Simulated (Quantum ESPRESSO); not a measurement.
# Band extrema and thermoelectric coefficients of AlN (2H polytype, cell built by hand), part 4 of 6

How do electrons and holes move in AlN (2H polytype, cell built by hand)? Find the band edges, their curvature and the transport coefficients against doping.

Quantum ESPRESSO 7.5; DFT PBEsol, scalar-relativistic, plane waves, GBRV ultrasoft pseudopotentials.

So far, gap on the ground-state mesh (eV): step 2 (a first look on a coarse mesh) 4.04; step 3 (relaxation) 4.08. The relaxed cell has a = 3.115, c = 4.988 Å (conventional setting).

## 5. Band mesh and path

A mesh of 18×18×8 points at fixed density shows where the extrema lie and feeds the interpolation.

nscf.in reads:

```
 &control
  verbosity = 'high'
    calculation='nscf',
    prefix='x',
    outdir='./tmp',
    pseudo_dir='./pseudo',
 /
 &system
  nbnd = 18
    ibrav=0,
    nat=4,
    ntyp=2,
    ecutwfc=45.0,
    ecutrho=270.0,
    occupations='fixed',
 /
 &electrons
  diago_full_acc = .true.
  diago_thr_init = 1.0d-9
    conv_thr=1.0d-12,
    mixing_beta=0.7,
    electron_maxstep=100,
 /
ATOMIC_SPECIES
 Al     26.9815  Al.upf
 N      14.0070  N.upf
CELL_PARAMETERS angstrom
     3.114934814    0.000000000    0.000000000
    -1.557467407    2.697612680    0.000000000
     0.000000000    0.000000000    4.988432695
ATOMIC_POSITIONS crystal
 Al     0.333333333   0.666666667  -0.003393987
 Al     0.666666667   0.333333333   0.496606013
 N      0.333333333   0.666666667   0.378393987
 N      0.666666667   0.333333333   0.878393987
K_POINTS automatic
 18 18 8 0 0 0
```

The run is started by

```
OMP_NUM_THREADS=1 mpirun -n 4 pw.x -nk 4 -in nscf.in > nscf.out
```

The program printed:

```text
[banner, memory and clock lines left out]
Program PWSCF v.7.5

     Atomic positions and unit cell read from directory:
     ./tmp/x.save/

     Message from routine setup:
     using ibrav=0 with symmetry is DISCOURAGED, use correct ibrav instead

     G-vector sticks info

     bravais-lattice index     =            0
     lattice parameter (alat)  =       5.8864  a.u.
     unit-cell volume          =     282.8716 (a.u.)^3
     number of atoms/cell      =            4
     number of atomic types    =            2
     number of electrons       =        16.00
     number of Kohn-Sham states=           18
     kinetic-energy cutoff     =      45.0000  Ry
     charge density cutoff     =     270.0000  Ry
     Exchange-correlation= SLA  PW   PSX  PSC
                           (   1   4  10   8   0   0   0)

     celldm(1)=   5.886374  celldm(2)=   0.000000  celldm(3)=   0.000000
     celldm(4)=   0.000000  celldm(5)=   0.000000  celldm(6)=   0.000000

     crystal axes: (cart. coord. in units of alat)
               a(1) = (   1.000000   0.000000   0.000000 )
               a(2) = (  -0.500000   0.866025   0.000000 )
               a(3) = (   0.000000   0.000000   1.601457 )

     reciprocal axes: (cart. coord. in units 2 pi/alat)
               b(1) = (  1.000000  0.577350 -0.000000 )
               b(2) = (  0.000000  1.154701  0.000000 )
               b(3) = (  0.000000 -0.000000  0.624432 )

     PseudoPot. # 1 for Al read from file:
     ./pseudo/Al.upf
     Pseudo is Ultrasoft + core correction, Zval =  3.0
     Using radial grid of  893 points,  3 beta functions with:
                l(1) =   0
                l(2) =   1
                l(3) =   2
     Q(r) pseudized with  8 coefficients,  rinner =    0.900   0.900   0.900
                                                       0.900   0.900

     PseudoPot. # 2 for N  read from file:
     ./pseudo/N.upf
     Pseudo is Ultrasoft + core correction, Zval =  5.0
     Using radial grid of  729 points,  4 beta functions with:
                l(1) =   0
                l(2) =   0
                l(3) =   1
                l(4) =   1
     Q(r) pseudized with  8 coefficients,  rinner =    0.900   0.900   0.900

     atomic species   valence    mass     pseudopotential
     Al                3.00    26.98150     Al( 1.00)
     N                 5.00    14.00700     N ( 1.00)

     12 Sym. Ops. (no inversion) found ( 6 have fractional translation)

   Cartesian axes

     site n.     atom                  positions (alat units)
         1        Al     tau(   1) = (  -0.0000000   0.5773503  -0.0054353  )
         2        Al     tau(   2) = (   0.5000000   0.2886751   0.7952929  )
         3        N      tau(   3) = (  -0.0000000   0.5773503   0.6059815  )
         4        N      tau(   4) = (   0.5000000   0.2886751   1.4067098  )

   Crystallographic axes

     site n.     atom                  positions (cryst. coord.)
         1        Al     tau(   1) = (  0.3333333  0.6666667 -0.0033940  )
         2        Al     tau(   2) = (  0.6666667  0.3333333  0.4966060  )
         3        N      tau(   3) = (  0.3333333  0.6666667  0.3783940  )
         4        N      tau(   4) = (  0.6666667  0.3333333  0.8783940  )

     number of k points=   185
                       cart. coord. in units 2pi/alat
        k(    1) = (   0.0000000   0.0000000   0.0000000), wk =   0.0007716
        k(    2) = (   0.0000000   0.0000000   0.0780539), wk =   0.0015432
        k(    3) = (   0.0000000   0.0000000   0.1561079), wk =   0.0015432
        k(    4) = (   0.0000000   0.0000000   0.2341618), wk =   0.0015432
        k(    5) = (   0.0000000   0.0000000  -0.3122158), wk =   0.0007716
        k(    6) = (   0.0000000   0.0641500   0.0000000), wk =   0.0046296
        [...]

                       cryst. coord.
        k(    1) = (   0.0000000   0.0000000   0.0000000), wk =   0.0007716
        k(    2) = (   0.0000000   0.0000000   0.1250000), wk =   0.0015432
        k(    3) = (   0.0000000   0.0000000   0.2500000), wk =   0.0015432
        k(    4) = (   0.0000000   0.0000000   0.3750000), wk =   0.0015432
        k(    5) = (   0.0000000   0.0000000  -0.5000000), wk =   0.0007716
        k(    6) = (   0.0000000   0.0555556   0.0000000), wk =   0.0046296
        [...]

     Dense  grid:    21229 G-vectors     FFT dimensions: (  32,  32,  50)

     Smooth grid:    11585 G-vectors     FFT dimensions: (  25,  25,  48)

     Dynamical RAM for                 wfc:       0.40 MB

     Dynamical RAM for     wfc (w. buffer):       0.40 MB

     Dynamical RAM for           str. fact:       0.65 MB

     Dynamical RAM for           local pot:       0.00 MB

     Dynamical RAM for          nlocal pot:       0.75 MB

     Dynamical RAM for                qrad:       1.26 MB

     Dynamical RAM for          rho,v,vnew:       2.14 MB

     Dynamical RAM for           G-vectors:       1.30 MB

     Dynamical RAM for          h,s,v(r/c):       0.06 MB

     Dynamical RAM for          <psi|beta>:       0.01 MB

     Dynamical RAM for                 psi:       0.79 MB

     Dynamical RAM for                hpsi:       0.79 MB

     Dynamical RAM for                spsi:       0.79 MB

     Dynamical RAM for      wfcinit/wfcrot:       0.80 MB

     Dynamical RAM for           addusdens:       5.26 MB

     The potential is recalculated from file :
     ./tmp/x.save/charge-density

     Starting wfcs are   16 randomized atomic wfcs +    2 random wfcs

     Band Structure Calculation
     Davidson diagonalization with overlap

     Computing kpt #:     1  of    47 on this pool

     Computing kpt #:     2  of    47 on this pool

     Computing kpt #:     3  of    47 on this pool

     Computing kpt #:     4  of    47 on this pool

     Computing kpt #:     5  of    47 on this pool

     Computing kpt #:     6  of    47 on this pool

     Computing kpt #:     7  of    47 on this pool

     Computing kpt #:     8  of    47 on this pool

     Computing kpt #:     9  of    47 on this pool

     Computing kpt #:    10  of    47 on this pool

     Computing kpt #:    11  of    47 on this pool

     Computing kpt #:    12  of    47 on this pool

     Computing kpt #:    13  of    47 on this pool

     Computing kpt #:    14  of    47 on this pool

     Computing kpt #:    15  of    47 on this pool

     Computing kpt #:    16  of    47 on this pool

[...]
Computing kpt #:    40  of    47 on this pool

     Computing kpt #:    41  of    47 on this pool

     Computing kpt #:    42  of    47 on this pool

     Computing kpt #:    43  of    47 on this pool

     Computing kpt #:    44  of    47 on this pool

     Computing kpt #:    45  of    47 on this pool

     Computing kpt #:    46  of    47 on this pool

     Computing kpt #:    47  of    47 on this pool

     ethr =  1.00E-09,  avg # of iterations = 24.6

     End of band structure calculation

          k = 0.0000 0.0000 0.0000 (  1437 PWs)   bands (ev):

    -8.1955  -5.9952   0.9088   6.1223   6.1223   6.7940   6.7940   7.0073
    11.0830  13.4895  17.4604  17.9496  17.9496  19.8461  19.9116  19.9116
    21.3074  21.3074

          k = 0.0000 0.0000 0.0781 (  1442 PWs)   bands (ev):

    -8.1347  -6.1204   1.1279   6.1465   6.1465   6.6441   6.7671   6.7671
    11.3820  13.5304  17.3534  17.9278  17.9278  19.3451  19.6813  19.6813
    21.5712  21.5712

          k = 0.0000 0.0000 0.1561 (  1466 PWs)   bands (ev):

    -7.9556  -6.4451   1.7306   5.7839   6.2160   6.2160   6.6910   6.6910
    12.0469  13.6126  17.1126  17.9198  17.9198  18.4718  19.1828  19.1828
    22.2950  22.2950

          k = 0.0000 0.0000 0.2342 (  1448 PWs)   bands (ev):

    -7.6685  -6.8661   2.6023   4.7263   6.3217   6.3217   6.5788   6.5788
    12.7628  13.6029  16.9539  17.6666  18.0171  18.0171  18.6706  18.6706
    23.3540  23.3540

     [... levels at further points cut ...]
          k = 0.3333 0.5774-0.3122 (  1428 PWs)   bands (ev):

    -5.5892  -5.5892   2.0926   2.0926   3.0578   3.0578   6.1804   6.1804
    14.2789  14.2789  14.6603  14.6603  18.7100  18.7100  20.6339  20.6339
    22.6931  22.6931

     highest occupied, lowest unoccupied level (ev):     7.0073   11.0830

     XML data file, pseudopotentials, collected wavefunctions
```

Wall time 8.8 s (4 MPI ranks of Intel Xeon at 2.70GHz, shared host); peak memory 0.08 GiB; 34 s of CPU time.

Numbers from this step:

```yaml
gap_on_the_band_mesh: 4.076 eV
```

## 6. Bands along a path

The levels are followed along a path through the zone.

A path through the symmetry points, for the eye.

bands.in, as its differences from nscf.in of step 5:

```diff
@@ -2,3 +2,3 @@
   verbosity = 'high'
-    calculation='nscf',
+    calculation='bands',
     prefix='x',
@@ -35,3 +35,12 @@
  N      0.666666667   0.333333333   0.878393987
-K_POINTS automatic
- 18 18 8 0 0 0
+K_POINTS crystal
+ 75
+   0.000000000  0.000000000  0.000000000 1
+   0.062500000  0.000000000  0.000000000 1
+   0.125000000  0.000000000  0.000000000 1
+   0.187500000  0.000000000  0.000000000 1
+   0.250000000  0.000000000  0.000000000 1
+   0.312500000  0.000000000  0.000000000 1
+   0.375000000  0.000000000  0.000000000 1
+   0.437500000  0.000000000  0.000000000 1
+      [... 67 more points cut here ...]
```

The run is started by

```
OMP_NUM_THREADS=1 mpirun -n 4 pw.x -nk 4 -in bands.in > bands.out
```

The program printed:

```text
[banner, memory and clock lines left out]
Program PWSCF v.7.5

     Atomic positions and unit cell read from directory:
     ./tmp/x.save/

     Message from routine setup:
     using ibrav=0 with symmetry is DISCOURAGED, use correct ibrav instead

     G-vector sticks info

     bravais-lattice index     =            0
     lattice parameter (alat)  =       5.8864  a.u.
     unit-cell volume          =     282.8716 (a.u.)^3
     number of atoms/cell      =            4
     number of atomic types    =            2
     number of electrons       =        16.00
     number of Kohn-Sham states=           18
     kinetic-energy cutoff     =      45.0000  Ry
     charge density cutoff     =     270.0000  Ry
     Exchange-correlation= SLA  PW   PSX  PSC
                           (   1   4  10   8   0   0   0)

     celldm(1)=   5.886374  celldm(2)=   0.000000  celldm(3)=   0.000000
     celldm(4)=   0.000000  celldm(5)=   0.000000  celldm(6)=   0.000000

     crystal axes: (cart. coord. in units of alat)
               a(1) = (   1.000000   0.000000   0.000000 )
               a(2) = (  -0.500000   0.866025   0.000000 )
               a(3) = (   0.000000   0.000000   1.601457 )

     reciprocal axes: (cart. coord. in units 2 pi/alat)
               b(1) = (  1.000000  0.577350 -0.000000 )
               b(2) = (  0.000000  1.154701  0.000000 )
               b(3) = (  0.000000 -0.000000  0.624432 )

     PseudoPot. # 1 for Al read from file:
     ./pseudo/Al.upf
     Pseudo is Ultrasoft + core correction, Zval =  3.0
     Using radial grid of  893 points,  3 beta functions with:
                l(1) =   0
                l(2) =   1
                l(3) =   2
     Q(r) pseudized with  8 coefficients,  rinner =    0.900   0.900   0.900
                                                       0.900   0.900

     PseudoPot. # 2 for N  read from file:
     ./pseudo/N.upf
     Pseudo is Ultrasoft + core correction, Zval =  5.0
     Using radial grid of  729 points,  4 beta functions with:
                l(1) =   0
                l(2) =   0
                l(3) =   1
                l(4) =   1
     Q(r) pseudized with  8 coefficients,  rinner =    0.900   0.900   0.900

     atomic species   valence    mass     pseudopotential
     Al                3.00    26.98150     Al( 1.00)
     N                 5.00    14.00700     N ( 1.00)

     12 Sym. Ops. (no inversion) found ( 6 have fractional translation)

   Cartesian axes

     site n.     atom                  positions (alat units)
         1        Al     tau(   1) = (  -0.0000000   0.5773503  -0.0054353  )
         2        Al     tau(   2) = (   0.5000000   0.2886751   0.7952929  )
         3        N      tau(   3) = (  -0.0000000   0.5773503   0.6059815  )
         4        N      tau(   4) = (   0.5000000   0.2886751   1.4067098  )

   Crystallographic axes

     site n.     atom                  positions (cryst. coord.)
         1        Al     tau(   1) = (  0.3333333  0.6666667 -0.0033940  )
         2        Al     tau(   2) = (  0.6666667  0.3333333  0.4966060  )
         3        N      tau(   3) = (  0.3333333  0.6666667  0.3783940  )
         4        N      tau(   4) = (  0.6666667  0.3333333  0.8783940  )

     number of k points=    75
                       cart. coord. in units 2pi/alat
        k(    1) = (   0.0000000   0.0000000   0.0000000), wk =   0.0266667
        k(    2) = (   0.0625000   0.0360844   0.0000000), wk =   0.0266667
        k(    3) = (   0.1250000   0.0721688   0.0000000), wk =   0.0266667
        k(    4) = (   0.1875000   0.1082532   0.0000000), wk =   0.0266667
        k(    5) = (   0.2500000   0.1443376   0.0000000), wk =   0.0266667
        k(    6) = (   0.3125000   0.1804220   0.0000000), wk =   0.0266667
        [...]

                       cryst. coord.
        k(    1) = (   0.0000000   0.0000000   0.0000000), wk =   0.0266667
        k(    2) = (   0.0625000   0.0000000   0.0000000), wk =   0.0266667
        k(    3) = (   0.1250000   0.0000000   0.0000000), wk =   0.0266667
        k(    4) = (   0.1875000  -0.0000000   0.0000000), wk =   0.0266667
        k(    5) = (   0.2500000   0.0000000   0.0000000), wk =   0.0266667
        k(    6) = (   0.3125000   0.0000000   0.0000000), wk =   0.0266667
        [...]

     Dense  grid:    21229 G-vectors     FFT dimensions: (  32,  32,  50)

     Smooth grid:    11585 G-vectors     FFT dimensions: (  25,  25,  48)

     Dynamical RAM for                 wfc:       0.40 MB

     Dynamical RAM for     wfc (w. buffer):       0.40 MB

     Dynamical RAM for           str. fact:       0.65 MB

     Dynamical RAM for           local pot:       0.00 MB

     Dynamical RAM for          nlocal pot:       0.75 MB

     Dynamical RAM for                qrad:       1.26 MB

     Dynamical RAM for          rho,v,vnew:       2.14 MB

     Dynamical RAM for           G-vectors:       1.30 MB

     Dynamical RAM for          h,s,v(r/c):       0.06 MB

     Dynamical RAM for          <psi|beta>:       0.01 MB

     Dynamical RAM for                 psi:       0.79 MB

     Dynamical RAM for                hpsi:       0.79 MB

     Dynamical RAM for                spsi:       0.79 MB

     Dynamical RAM for      wfcinit/wfcrot:       0.80 MB

     Dynamical RAM for           addusdens:       5.26 MB

     The potential is recalculated from file :
     ./tmp/x.save/charge-density

     Starting wfcs are   16 randomized atomic wfcs +    2 random wfcs

     Band Structure Calculation
     Davidson diagonalization with overlap

     Computing kpt #:     1  of    19 on this pool

     Computing kpt #:     2  of    19 on this pool

     Computing kpt #:     3  of    19 on this pool

     Computing kpt #:     4  of    19 on this pool

     Computing kpt #:     5  of    19 on this pool

     Computing kpt #:     6  of    19 on this pool

     Computing kpt #:     7  of    19 on this pool

     Computing kpt #:     8  of    19 on this pool

     Computing kpt #:     9  of    19 on this pool

     Computing kpt #:    10  of    19 on this pool

     Computing kpt #:    11  of    19 on this pool

     Computing kpt #:    12  of    19 on this pool

     Computing kpt #:    13  of    19 on this pool

     Computing kpt #:    14  of    19 on this pool

     Computing kpt #:    15  of    19 on this pool

     Computing kpt #:    16  of    19 on this pool

     Computing kpt #:    17  of    19 on this pool

     Computing kpt #:    18  of    19 on this pool

     Computing kpt #:    19  of    19 on this pool

     ethr =  1.00E-09,  avg # of iterations = 26.5

     End of band structure calculation

          k = 0.0000 0.0000 0.0000 (  1437 PWs)   bands (ev):

    -8.1955  -5.9952   0.9088   6.1223   6.1223   6.7940   6.7940   7.0073
    11.0830  13.4895  17.4604  17.9496  17.9496  19.8461  19.9116  19.9116
    21.3074  21.3074

          k = 0.0625 0.0361 0.0000 (  1431 PWs)   bands (ev):

    -8.1448  -5.9660   0.9687   5.8801   6.0525   6.5445   6.7869   6.9857
    11.3329  13.7064  17.2527  17.5793  18.0939  19.7178  19.9272  19.9733
    20.6068  21.0639

          k = 0.1250 0.0722 0.0000 (  1433 PWs)   bands (ev):

    -7.9952  -5.8826   1.1466   5.2379   5.8728   5.9576   6.7525   6.9120
    11.9170  14.2249  16.6337  16.8906  18.5049  19.3386  19.6296  19.8875
    20.4293  20.9217

          k = 0.1875 0.1083 0.0000 (  1429 PWs)   bands (ev):

    -7.7539  -5.7583   1.4374   4.3841   5.2429   5.6381   6.6800   6.7737
    12.5690  14.6321  15.7287  16.5466  18.9231  19.0153  19.0465  19.5398
    20.8582  21.3943

     [... levels at further points cut ...]
          k = 0.3333 0.5774 0.0000 (  1428 PWs)   bands (ev):

    -5.6356  -5.6356   2.0829   3.1505   3.1505   4.5011   4.5667   4.5667
    11.8859  15.2226  16.5296  16.5296  18.3295  18.3295  19.8993  21.4148
    21.4148  25.3301

     XML data file, pseudopotentials, collected wavefunctions
```

Run time: 4.6 s. Hardware: 4 MPI ranks; peak memory 0.08 GiB; 17 s of CPU time.

Electronic bands along the path, in eV, zero at the Fermi or highest occupied level of the dense run; v1 is the highest filled band, c1 the lowest empty one:

```
    point     v4     v3     v2     v1    c1    c2     c3     c4
        Γ  -0.89  -0.21  -0.21   0.00  4.08  6.48  10.45  10.94
  halfway  -2.50  -1.61  -0.45  -0.43  6.04  7.43   7.93   9.84
        M  -3.41  -2.15  -1.83  -0.71  5.64  5.67   8.00  10.13
  halfway  -3.16  -3.08  -1.92  -1.57  5.36  6.98   8.69   9.91
        K  -3.86  -2.51  -2.44  -2.44  4.88  8.21   9.52   9.52
  halfway  -3.43  -1.74  -0.92  -0.61  6.69  7.31   8.38   8.95
        Γ  -0.89  -0.21  -0.21   0.00  4.08  6.48  10.45  10.94
  halfway  -0.79  -0.79  -0.32  -0.32  5.04  6.61  10.11  10.91
        A  -0.56  -0.56  -0.56  -0.56  6.32  6.32  10.11  10.11
  halfway  -1.64  -1.64  -1.07  -1.07  6.37  6.37   9.32   9.32
        L  -1.51  -1.51  -1.40  -1.40  5.15  5.15   9.05   9.05
  halfway  -2.81  -2.81  -0.96  -0.96  6.00  6.00   9.02   9.02
        H  -3.95  -3.95  -0.83  -0.83  7.27  7.27   7.65   7.65
  halfway  -1.88  -1.88  -1.26  -1.26  6.57  6.57   9.30   9.30
        A  -0.56  -0.56  -0.56  -0.56  6.32  6.32  10.11  10.11
jump to L  -1.51  -1.51  -1.40  -1.40  5.15  5.15   9.05   9.05
  halfway  -2.62  -1.97  -1.24  -0.97  4.91  5.73   9.15   9.27
        M  -3.41  -2.15  -1.83  -0.71  5.64  5.67   8.00  10.13
jump to H  -3.95  -3.95  -0.83  -0.83  7.27  7.27   7.65   7.65
  halfway  -4.52  -3.01  -1.52  -1.52  5.73  8.07   8.49   8.49
        K  -3.86  -2.51  -2.44  -2.44  4.88  8.21   9.52   9.52
```

The electronic bands as a text plot (rows in eV, shown from -6.1 to 7.7 only):

```
    7.4 | +++      +    +++ +                  +             +
    6.8 |+   +           ++  + +++  ++        + +  ++++      +
    6.2 |   +++   +     +  +  +   ++  +      +   ++    ++     +
    5.6 |  +  +++++    +         +     ++   +            ++++  +
    5.1 | +        ++++     +   +        +++             +++    +
    4.5 |+                   + +
    3.9 |                     +
    3.4 |
    2.8 |
    2.2 |
    1.6 |
    1.1 |
    0.5 |
   -0.1 |***               ******
   -0.7 |*  ******       *************       ****     ***  ***
   -1.2 |***  *   *    **  * *  *   *********    ******  **   *
   -1.8 | *********** ** ** *    *    ***  *       ***   ****  *
   -2.4 |  **  ***  *** *  *                *     *       ***   *
   -2.9 |    *    *** **   *      *          *   *         *   *
   -3.5 |   * ******* ** **        ***          *   *****   ***
   -4.1 |    ************         *   *       **   *        ** **
   -4.7 |    *       *** **      *     *       *  *       ** ****
   -5.2 |   * ** ****      *    *       *    ** **       *
   -5.8 |***    *           ****         ****            ****
         Γ      M    K        Γ   A       L    H       A|L M|H  K
```

On this path the gap is direct, 4.08 eV, with the valence top at Γ and the conduction bottom at Γ.

(Part 4 of 6 ends here.)

[Launcher and loader lines and one remark on files are left out of these logs.]

[Logs are printed without paths, hosts, clocks, repeated set-up lines and the standing remarks that a program may print on its own settings, such as how far it seeks lower states.]

[Hosts, paths, dates, database ids (printed as entryN), source tags and the programs' standing remarks are cut or masked in the printed files.]
